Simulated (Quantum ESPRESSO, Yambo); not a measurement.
Planning a run of Yambo 5.3.0 on TlTe (GaSe-type monolayer). The input:

```
HF_and_locXC
gw0
dyson
ppa
em1d
rim_cut
rim_w
RandQpts= 3000000
RandGvec= 100 RL
CUTGeo= "slab z"
RandGvecW= 9 RL
EXXRLvcs= 68 Ry
VXCRLvcs= 272 Ry
Chimod= "HARTREE"
% BndsRnXp
 1 | 73 |
%
NGsBlkXp= 4 Ry
% LongDrXp
 1 | 1 | 0 |
%
% GbndRnge
 1 | 73 |
%
DysSolver= "n"
ExtendOut
PPAPntXp= 27.21138 eV
% QPkrange
 1 | 7 | 25 | 31 |
%
```

```sh
OMP_NUM_THREADS=1 mpirun -n 4 yambo -F gw1.in -J gw1 -C gw1 > gw1.log
```

The stored states that it reads are on a 6×6×1 mesh. The cell holds 4 atoms: 2 Tl and 2 Te. Cell: a = 4.544 Å, b = 4.544 Å, c = 19.000 Å, α = 90.0°, β = 90.0°, γ = 120.0°. Vacuum lies along c.

Q: How long will it take on 4 MPI ranks of Arm Neoverse V2, shared host, and how much memory?

It took 5.8 min; on shared hardware allow 2.9 min to 12 min. Peak host memory was 4.8 GiB.

The screening grows as filled bands × empty bands × pairs of k points, times the square of the screening basis for the matrix.

[Paths, hosts, dates, memory and timing lines, banners, echoed tables and standing remarks are left out of the program output.]

[Logs are printed without paths, hosts, clocks, repeated set-up lines and the standing remarks that a program may print on its own settings, such as how far it seeks lower states.]

[Runs of the session that timed out or met a known fault of the program may be left out.]

[Hosts, paths, dates, database ids (printed as entryN), source tags and the programs' standing remarks are cut or masked in the printed files.]

[This study's Quantum ESPRESSO runs used version 7.5.]
